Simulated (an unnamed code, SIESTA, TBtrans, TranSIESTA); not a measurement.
# Transport through two Au(100) faces with their outer planes 3.9 Å apart

A study of how the conductance of two Au(100) faces with their outer planes 3.9 Å apart changes with the level of theory. The current runs along the third cell vector; the first and last atoms are layers of the leads.

Calculated with SIESTA 5.4.2, TranSIESTA 5.4.2, TBtrans 5.4.2 and the unnamed code; PBE, numerical atomic orbitals (DZP), PseudoDojo norm-conserving files converted to PSML; other levels are named step by step, in the first sound run; inputs show where later runs differ.

## 1. The structure

The cell holds 12 atoms: 12 Au. Cell: a = 2.949 Å, b = 2.949 Å, c = 26.835 Å, α = 90.0°, β = 90.0°, γ = 90.0°. Regions: left electrode layer, 4 atoms (4 Au); scattering region, 4 atoms (4 Au); right electrode layer, 4 atoms (4 Au). The structure's axis is c.

Coordinates:

```xyz
12
Lattice="2.9486 0.0000 0.0000 0.0000 2.9486 0.0000 0.0000 0.0000 26.8350" Properties=species:S:1:pos:R:3 pbc="T T T"
Au    0.0000    0.0000    1.0425
Au    1.4743    1.4743    3.1275
Au    0.0000    0.0000    5.2125
Au    1.4743    1.4743    7.2975
Au    0.0000    0.0000    9.3825
Au    1.4743    1.4743   11.4675
Au    0.0000    0.0000   15.3675
Au    1.4743    1.4743   17.4525
Au    0.0000    0.0000   19.5375
Au    1.4743    1.4743   21.6225
Au    0.0000    0.0000   23.7075
Au    1.4743    1.4743   25.7925
```

## 2. Bulk run of the lead

The half-infinite leads enter through self-energies, which come from the Hamiltonian of one bulk principal layer. This run also gives the lead's Fermi level, to which the junction is matched.

Input file ELEC.fdf:

```
SystemLabel ELEC
NumberOfAtoms 4
NumberOfSpecies 1
%block ChemicalSpeciesLabel
  1 79 Au
%endblock ChemicalSpeciesLabel
LatticeConstant 1.0 Ang
%block LatticeVectors
  2.948635 0.000000 0.000000
  0.000000 2.948635 0.000000
  0.000000 0.000000 8.340000
%endblock LatticeVectors
AtomicCoordinatesFormat Ang
%block AtomicCoordinatesAndAtomicSpecies
  0.000000 0.000000 1.042500 1
  1.474318 1.474318 3.127500 1
  0.000000 0.000000 5.212500 1
  1.474318 1.474318 7.297500 1
%endblock AtomicCoordinatesAndAtomicSpecies
XC.Functional GGA
XC.Authors PBE
PAO.BasisSize DZP
PAO.EnergyShift 0.01 Ry
PAO.SplitNorm 0.15
Mesh.Cutoff 300 Ry
ElectronicTemperature 300 K
Spin non-polarized
MaxSCFIterations 200
SCF.MustConverge true
SCF.DM.Tolerance 0.0001
SCF.H.Tolerance 0.001 eV
SCF.Mixer.Method Pulay
SCF.Mixer.Weight 0.05
SCF.Mixer.History 10
WriteMullikenPop 1
%block kgrid.MonkhorstPack
  10 0 0 0.0
  0 10 0 0.0
  0 0 12 0.0
%endblock kgrid.MonkhorstPack
Diag.ParallelOverK true
TS.HS.Save true
TS.DE.Save true
```

The run is started by

```console
$ OMP_NUM_THREADS=1 mpirun -n 4 siesta ELEC.fdf > dzp.lead.out
```

The program printed:

```text
[set-up: chosen lines alone; mixer, timer, moment and ruler lines and repeats of a warning are left out throughout]
                           *  WELCOME TO SIESTA  *
reinit: Reading from file ELEC.fdf
reinit: System Label: ELEC
Semicore shell(s) with  8 electrons included in the valence for Au
%block PAO.Basis                 # Define Basis set
# WARNING: This information might be incomplete!
Au                    5                    # Species label, number of l-shells
 n=5   0   1                         # n, l, Nzeta
   2.437
   1.000
 n=6   0   2                         # n, l, Nzeta
   6.130      4.444
   1.000      1.000
 n=5   1   1                         # n, l, Nzeta
   2.867
   1.000
 n=6   1   1                         # n, l, Nzeta
   6.130
   1.000
 n=5   2   2                         # n, l, Nzeta
   4.668      3.122
   1.000      1.000
%endblock PAO.Basis
siesta: System type = bulk
initatomlists: Number of atoms, orbitals, and projectors:      4    76   100
redata: Spin configuration                          = none
redata: Mesh Cutoff                                 =   300.0000 Ry
redata: Max. number of SCF Iter                     =      200
Total number of electrons:    76.000000
siesta: k-grid: Number of k-points = 660
Attempting to read DM from file... Failed...
InitMesh: MESH = 32 x 32 x 90 = 92160
InitMesh: Mesh cutoff (required, used) =   300.000   321.851 Ry
[...]
iscf     Eharris(eV)        E_KS(eV)     FreeEng(eV)     dDmax    Ef(eV) dHmax(eV)
   scf:    1   -16092.784867   -16112.467434   -16112.471942  1.787945  0.631340 12.001559
   scf:    2   -16118.298302   -16115.436039   -16115.440260  0.102286  0.353362 10.620249
   scf:    3   -16130.434177   -16125.903196   -16125.906714  0.648263 -1.442355  0.136045
   scf:    4   -16125.871098   -16125.890259   -16125.893683  0.018762 -1.513485  0.258978
   scf:    5   -16125.912508   -16125.904945   -16125.908507  0.017784 -1.565467  0.027566
   scf:    6   -16125.903676   -16125.904481   -16125.908062  0.004289 -1.556071  0.050522
   scf:    7   -16125.905256   -16125.904973   -16125.908539  0.003198 -1.553857  0.006355
   scf:    8   -16125.904980   -16125.904977   -16125.908543  0.000300 -1.554951  0.000699
mix: Pulay -- inversion failed, > SVD [rank/size] 3 / 7
   scf:    9   -16125.904978   -16125.904977   -16125.908543  0.000038 -1.555093  0.000080
SCF Convergence by DM+H criterion
max |DM_out - DM_in|         :     0.0000380481
max |H_out - H_in|      (eV) :     0.0000799936
SCF cycle converged after 9 iterations
[...]
siesta: E_KS(eV) =           -16125.9050
[...]
Max    0.005074    constrained
[...]
siesta: Final energy (eV):
siesta:  Band Struct. =   -2503.349806
siesta:       Kinetic =    4621.134144
siesta:       Hartree =    2960.153385
siesta:         Edftu =       0.000000
siesta:       Eso     =       0.000000
siesta:    Ext. field =       0.000000
siesta:         Exch. =   -2668.231951
siesta:         Corr. =    -164.988900
siesta:     Bulk bias =       0.000000
siesta:   Exch.-corr. =   -2833.220852
siesta:  Ion-electron =  -11011.815154
siesta:       Ion-ion =   -9862.156501
siesta:       Ekinion =       0.000000
siesta: D3 dispersion =       0.000000
siesta:         Total =  -16125.904977
siesta:         Fermi =      -1.555093
[...]
WARNING: BASIS_ENTHALPY and BASIS_HARRIS_ENTHALPY files are deprecated. They will be removed in future releases.
[...]
Mulliken Atomic Populations:
Atom #   charge [q] valence [e]  Species
     1    -0.000000   19.000000  Au
     2     0.000000   19.000000  Au
     3    -0.000000   19.000000  Au
     4     0.000000   19.000000  Au
--------------------
 Total    -0.000000
[...]
Job completed
Job completed
```

Run time: 7.8 s. Hardware: 4 MPI ranks of Arm Neoverse V2, shared host; peak memory 0.65 GiB.

This step gave:

| Property | Result |
| --- | --- |
| free energy | -16125.9085 eV |
| Fermi energy | -1.555 eV |
| orbitals | 76 |
| largest coupling past the next principal layer | 0 eV |

SIESTA lists orbital radii in bohr. The longest on the lead's atoms, 6.13 bohr, is 3.24 Å, so two such orbitals overlap up to 6.49 Å; the nearest atoms of layers two apart are 10.63 Å apart. The projectors of the pseudopotentials let the Hamiltonian reach a little farther than the overlap.

A principal layer may touch only the next one. The stored Hamiltonian has no element past the next layer.

## 3. Self-consistent junction, 0 V, case PBE, DZP

This step: PBE, numerical atomic orbitals (DZP), PseudoDojo norm-conserving files converted to PSML; open system by non-equilibrium Green functions (TranSIESTA 5.4.2).

The scattering region is made self-consistent with the leads attached; the density comes from a contour in the complex plane, and the charge is free to flow in or out.

Input file DEV.fdf:

```
SystemLabel DEV
NumberOfAtoms 12
NumberOfSpecies 1
%block ChemicalSpeciesLabel
  1 79 Au
%endblock ChemicalSpeciesLabel
LatticeConstant 1.0 Ang
%block LatticeVectors
  2.948635 0.000000 0.000000
  0.000000 2.948635 0.000000
  0.000000 0.000000 26.835000
%endblock LatticeVectors
AtomicCoordinatesFormat Ang
%block AtomicCoordinatesAndAtomicSpecies
  0.000000 0.000000 1.042500 1
  1.474318 1.474318 3.127500 1
  0.000000 0.000000 5.212500 1
  1.474318 1.474318 7.297500 1
  0.000000 0.000000 9.382500 1
  1.474318 1.474318 11.467500 1
  0.000000 0.000000 15.367500 1
  1.474318 1.474318 17.452500 1
  0.000000 0.000000 19.537500 1
  1.474318 1.474318 21.622500 1
  0.000000 0.000000 23.707500 1
  1.474318 1.474318 25.792500 1
%endblock AtomicCoordinatesAndAtomicSpecies
XC.Functional GGA
XC.Authors PBE
PAO.BasisSize DZP
PAO.EnergyShift 0.01 Ry
PAO.SplitNorm 0.15
Mesh.Cutoff 300 Ry
ElectronicTemperature 300 K
Spin non-polarized
MaxSCFIterations 200
SCF.MustConverge true
SCF.DM.Tolerance 0.002
SCF.H.Tolerance 0.03 eV
TS.SCF.DM.Tolerance 0.0001
TS.SCF.H.Tolerance 2.205e-04 Ry
SCF.Mixer.Method Pulay
SCF.Mixer.Weight 0.05
SCF.Mixer.History 10
WriteMullikenPop 1
%block kgrid.MonkhorstPack
  10 0 0 0.0
  0 10 0 0.0
  0 0 2 0.0
%endblock kgrid.MonkhorstPack
%block TS.Elecs
  Left
  Right
%endblock TS.Elecs
%block TS.Elec.Left
  HS ELEC.TSHS
  DM-init bulk
  chemical-potential Left
  semi-inf-direction -A3
  electrode-position 1
  bulk true
  Eta 0.0001 eV
  Out-of-core true
  tbt.Out-of-core false
%endblock TS.Elec.Left
%block TS.Elec.Right
  HS ELEC.TSHS
  DM-init bulk
  chemical-potential Right
  semi-inf-direction +A3
  electrode-position end -1
  bulk true
  Eta 0.0001 eV
  Out-of-core true
  tbt.Out-of-core false
%endblock TS.Elec.Right
%block TS.ChemPots
  Left
  Right
%endblock TS.ChemPots
%block TS.ChemPot.Left
  mu V/2
  contour.eq
    begin
      C-Left
      T-Left
    end
%endblock TS.ChemPot.Left
%block TS.Contour.C-Left
  part circle
  from -130.0 eV + V/2 to -10 kT + V/2
  points 40
  method g-legendre
%endblock TS.Contour.C-Left
%block TS.Contour.T-Left
  part tail
  from prev to inf
  points 10
  method g-fermi
%endblock TS.Contour.T-Left
%block TS.ChemPot.Right
  mu -V/2
  contour.eq
    begin
      C-Right
      T-Right
    end
%endblock TS.ChemPot.Right
%block TS.Contour.C-Right
  part circle
  from -130.0 eV - V/2 to -10 kT - V/2
  points 40
  method g-legendre
%endblock TS.Contour.C-Right
%block TS.Contour.T-Right
  part tail
  from prev to inf
  points 10
  method g-fermi
%endblock TS.Contour.T-Right
TS.Elecs.Neglect.Principal true
TS.Contours.Eq.Pole 2.5 eV
%block TS.Contours.nEq
  neq
%endblock TS.Contours.nEq
%block TS.Contour.nEq.neq
  part line
  from -|V|/2 - 5 kT to |V|/2 + 5 kT
  delta 0.02 eV
  method mid-rule
%endblock TS.Contour.nEq.neq
Diag.ParallelOverK true
SaveElectrostaticPotential true
DM.UseSaveDM true
SolutionMethod transiesta
TS.Voltage 0 eV
TS.SCF.dQ.Converge false
TS.Contours.nEq.Eta 0.005 eV
```

The run is started by

```console
$ OMP_NUM_THREADS=1 mpirun -n 4 siesta DEV.fdf > dzp.scf0.out
```

The program printed:

```text
[set-up: chosen lines alone; mixer, timer, moment and ruler lines and repeats of a warning are left out throughout]
                           *  WELCOME TO SIESTA  *
reinit: Reading from file DEV.fdf
reinit: System Label: DEV
Semicore shell(s) with  8 electrons included in the valence for Au
# WARNING: This information might be incomplete!
siesta: System type = bulk
initatomlists: Number of atoms, orbitals, and projectors:     12   228   300
redata: Spin configuration                          = none
redata: Mesh Cutoff                                 =   300.0000 Ry
redata: Max. number of SCF Iter                     =      200
Total number of electrons:   228.000000
siesta: k-grid: Number of k-points = 116
Electrode: Left has very few k-points in the semi-infinite direction, at least 20 is recommended.
ts: Voltage                                         =    0.0000 Volts
ts: Electronic temperature                          =  300.000000 K
ts: Solution method                                 =    BTD
ts:           >> Electrodes <<
ts: >> Left
ts:   Semi-infinite direction for electrode         = negative wrt. E3
ts:   Chemical shift                                =    0.000000 eV
ts:   Electronic temperature                        =  300.000000 K
ts:   Bulk H, S in electrode region                 =    T
ts: >> Right
ts:   Semi-infinite direction for electrode         = positive wrt. E3
ts:   Chemical shift                                =    0.000000 eV
ts:   Electronic temperature                        =  300.000000 K
ts:   Bulk H, S in electrode region                 =    T
ts:            >> Residual contour <<
ts:    Number of poles                              =   16
ts:          >> Equilibrium contour <<
 Left principal cell is perfect!
 Right principal cell is perfect!
Attempting to read DM, EDM from TSDE file... Failed...
Attempting to read DM from file... Failed...
transiesta: Initialization run using siesta
InitMesh: MESH = 32 x 32 x 288 = 294912
InitMesh: Mesh cutoff (required, used) =   300.000   318.335 Ry
[...]
iscf     Eharris(eV)        E_KS(eV)     FreeEng(eV)     dDmax    Ef(eV) dHmax(eV)
   scf:    1   -48201.563470   -48311.139636   -48311.153160  2.104019  0.480511 54.377979
   scf:    2   -47910.368065   -48222.245182   -48222.258189  0.649426  1.393795170.006083
   scf:    3   -48383.850031   -48337.603522   -48337.612564  0.318256  0.442731 48.654836
   scf:    4   -48374.585174   -48358.521991   -48358.530698  0.353462 -0.497634 29.297318
   scf:    5   -48371.223140   -48365.816884   -48365.826424  0.147722 -0.740028 15.420827
   scf:    6   -48371.097554   -48372.046693   -48372.056722  0.514949 -1.981354 19.660588
   scf:    7   -48377.135603   -48376.142808   -48376.151599  0.166211 -2.273179  1.125569
   scf:    8   -48376.001038   -48376.215388   -48376.224662  0.081486 -2.227503  3.808211
   scf:    9   -48376.200872   -48376.209246   -48376.218629  0.007999 -2.217464  3.807063
   scf:   10   -48376.305199   -48376.261275   -48376.270609  0.007997 -2.203382  2.584680
   scf:   11   -48376.337661   -48376.316172   -48376.325143  0.025654 -2.220892  1.108046
   scf:   12   -48376.338951   -48376.334404   -48376.343435  0.014991 -2.230327  0.550444
   scf:   13   -48376.335918   -48376.335894   -48376.344884  0.004303 -2.227730  0.130699
   scf:   14   -48376.333430   -48376.335487   -48376.344561  0.005117 -2.228724  0.234377
   scf:   15   -48376.334616   -48376.336079   -48376.345218  0.007918 -2.251394  0.160306
   scf:   16   -48376.334196   -48376.336004   -48376.345206  0.006110 -2.244502  0.170742
   scf:   17   -48376.336186   -48376.336532   -48376.345691  0.004276 -2.246559  0.104115
   scf:   18   -48376.336586   -48376.336589   -48376.345760  0.000962 -2.246605  0.008262
SCF Convergence by DM+H criterion
max |DM_out - DM_in|         :     0.0009620758
max |H_out - H_in|      (eV) :     0.0082619911
SCF cycle converged after 18 iterations
[...]
*  WELCOME TO TRANSIESTA  *
[...]
transiesta: Initializing bulk DM in electrodes.
[...]
transiesta: Charge distribution, target =    228.00000
Total charge                  [Q]  :    228.01154
Device                        [D]  :     75.42046
Left                          [E1] :    75.42801
Left                 / device [C1] :     0.58153
Right                         [E2] :    75.42801
Right                / device [C2] :     0.58153
Other                         [O]  :      0.57199
Excess charge                [dQ]  :  1.15385E-02
ts-q:         D        E1        C1        E2        C2         dQ
ts-q:    75.434    75.428     0.583    75.428     0.583  0.278E-01
[...]
iscf     Eharris(eV)        E_KS(eV)     FreeEng(eV)     dDmax    Ef(eV) dHmax(eV)
ts-scf:    1   -58150.064005   -58149.966717   -58149.966717  0.005424 -2.246605  0.696928
ts-q:    75.381    75.428     0.563    75.428     0.563 -0.654E-01
ts-scf:    2   -58148.380200   -58149.264197   -58149.264197  0.019519 -2.246605  1.871683
ts-q:    75.420    75.428     0.577    75.428     0.577  0.206E-02
ts-scf:    3   -58150.288273   -58149.771660   -58149.771660  0.014005 -2.246605  0.030504
ts-q:    75.421    75.428     0.576    75.428     0.576  0.168E-02
ts-scf:    4   -58149.725388   -58149.748615   -58149.748615  0.000314 -2.246605  0.028673
ts-q:    75.421    75.428     0.576    75.428     0.576  0.160E-02
ts-scf:    5   -58149.748300   -58149.748478   -58149.748478  0.000181 -2.246605  0.023098
ts-q:    75.421    75.428     0.576    75.428     0.576  0.112E-02
ts-scf:    6   -58149.722930   -58149.735830   -58149.735830  0.000753 -2.246605  0.042762
ts-q:    75.425    75.428     0.574    75.428     0.574  0.146E-02
ts-scf:    7   -58149.614817   -58149.675384   -58149.675384  0.001833 -2.246605  0.113944
ts-q:    75.421    75.428     0.576    75.428     0.576  0.978E-03
ts-scf:    8   -58149.768091   -58149.722008   -58149.722008  0.001994 -2.246605  0.057449
ts-q:    75.423    75.428     0.575    75.428     0.575  0.130E-02
ts-scf:    9   -58149.687150   -58149.704533   -58149.704533  0.000836 -2.246605  0.019192
mix: Pulay -- inversion failed, > SVD [rank/size] 6 / 8
ts-q:    75.422    75.428     0.576    75.428     0.576  0.118E-02
ts-scf:   10   -58149.713223   -58149.708908   -58149.708908  0.000198 -2.246605  0.000770
ts-q:    75.422    75.428     0.576    75.428     0.576  0.118E-02
ts-scf:   11   -58149.709384   -58149.709146   -58149.709146  0.000004 -2.246605  0.000674
SCF Convergence by DM+H criterion
max |DM_out - DM_in|         :     0.0000040534
max |H_out - H_in|      (eV) :     0.0006737155
     Q(TS) - Q(dev)          :     0.0011787054
SCF cycle converged after 11 iterations
[...]
siesta: E_KS(eV) =           -48376.2760
[...]
Max    0.149830    constrained
[...]
Max    0.149830    constrained
[...]
transiesta: Charge distribution, target =    228.00000
Total charge                  [Q]  :    228.00118
Device                        [D]  :     75.42207
Left                          [E1] :    75.42801
Left                 / device [C1] :     0.57555
Right                         [E2] :    75.42801
Right                / device [C2] :     0.57555
Other                         [O]  :      0.57199
Excess charge                [dQ]  :  1.17871E-03
[...]
siesta: Final energy (eV):
siesta:  Band Struct. =   -7647.939814
siesta:       Kinetic =   13866.399278
siesta:       Hartree =   14555.538351
siesta:         Edftu =       0.000000
siesta:       Eso     =       0.000000
siesta:    Ext. field =       0.000000
siesta:         Exch. =   -8004.254931
siesta:         Corr. =    -493.936090
siesta:     Bulk bias =       0.000000
siesta:   Exch.-corr. =   -8498.191021
siesta:  Ion-electron =  -44528.723901
siesta:       Ion-ion =  -23771.298730
siesta:       Ekinion =       0.000000
siesta: D3 dispersion =       0.000000
siesta:         Total =  -48376.276023
ts:         E-dN  =       0.000000
ts:     Band Stru =   -2535.574632
ts:       Kinetic =    4632.443026
ts:      Ion-elec =  -45068.200773
ts:         Total =  -58149.709146
siesta:         Fermi =      -2.246605
siesta: Atomic forces (eV/Ang):
siesta:      1    0.000002    0.000002    0.004855
siesta:      2   -0.000001   -0.000001   -0.006690
siesta:      3    0.000002    0.000002    0.014531
siesta:      4   -0.000001   -0.000001   -0.030925
siesta:      5    0.000001    0.000001    0.149813
siesta:      6    0.000000    0.000000   -0.008233
siesta:      7    0.000001    0.000001    0.008225
siesta:      8   -0.000001   -0.000001   -0.149830
siesta:      9    0.000002    0.000002    0.030947
siesta:     10   -0.000000   -0.000000   -0.014527
siesta:     11    0.000002    0.000002    0.006689
siesta:     12   -0.000001   -0.000001   -0.004855
siesta: ----------------------------------------
siesta:    Tot    0.000004    0.000004   -0.000002
[...]
WARNING: BASIS_ENTHALPY and BASIS_HARRIS_ENTHALPY files are deprecated. They will be removed in future releases.
[...]
Mulliken Atomic Populations:
Atom #   charge [q] valence [e]  Species
     1    -0.000000   19.000000  Au
     2     0.000000   19.000000  Au
     3     0.000017   18.999983  Au
     4    -0.001798   19.001798  Au
     5    -0.016086   19.016086  Au
     6     0.017279   18.982721  Au
     7     0.017273   18.982727  Au
     8    -0.016085   19.016085  Au
     9    -0.001796   19.001796  Au
    10     0.000017   18.999983  Au
    11    -0.000000   19.000000  Au
    12     0.000000   19.000000  Au
--------------------
 Total    -0.001179
[...]
Job completed
Job completed
```

Elapsed: 64 s, on 4 MPI ranks; peak memory 0.76 GiB.

This step gave:

```yaml
orbitals: 228
excess_charge_of_the_open_region: 0.00118 e
```

The open region is not held to a fixed charge; it ends 0.0012 electron over neutrality, which is small.

(Part 1 of 4 ends here.)

[Logs are printed without paths, hosts, clocks, repeated set-up lines and the standing remarks that a program may print on its own settings, such as how far it seeks lower states.]

[Hosts, paths, dates, database ids (printed as entryN), source tags and the programs' standing remarks are cut or masked in the printed files.]

[The hand estimate by Mott's formula is printed only where it lies within 25 % of the full integral.]
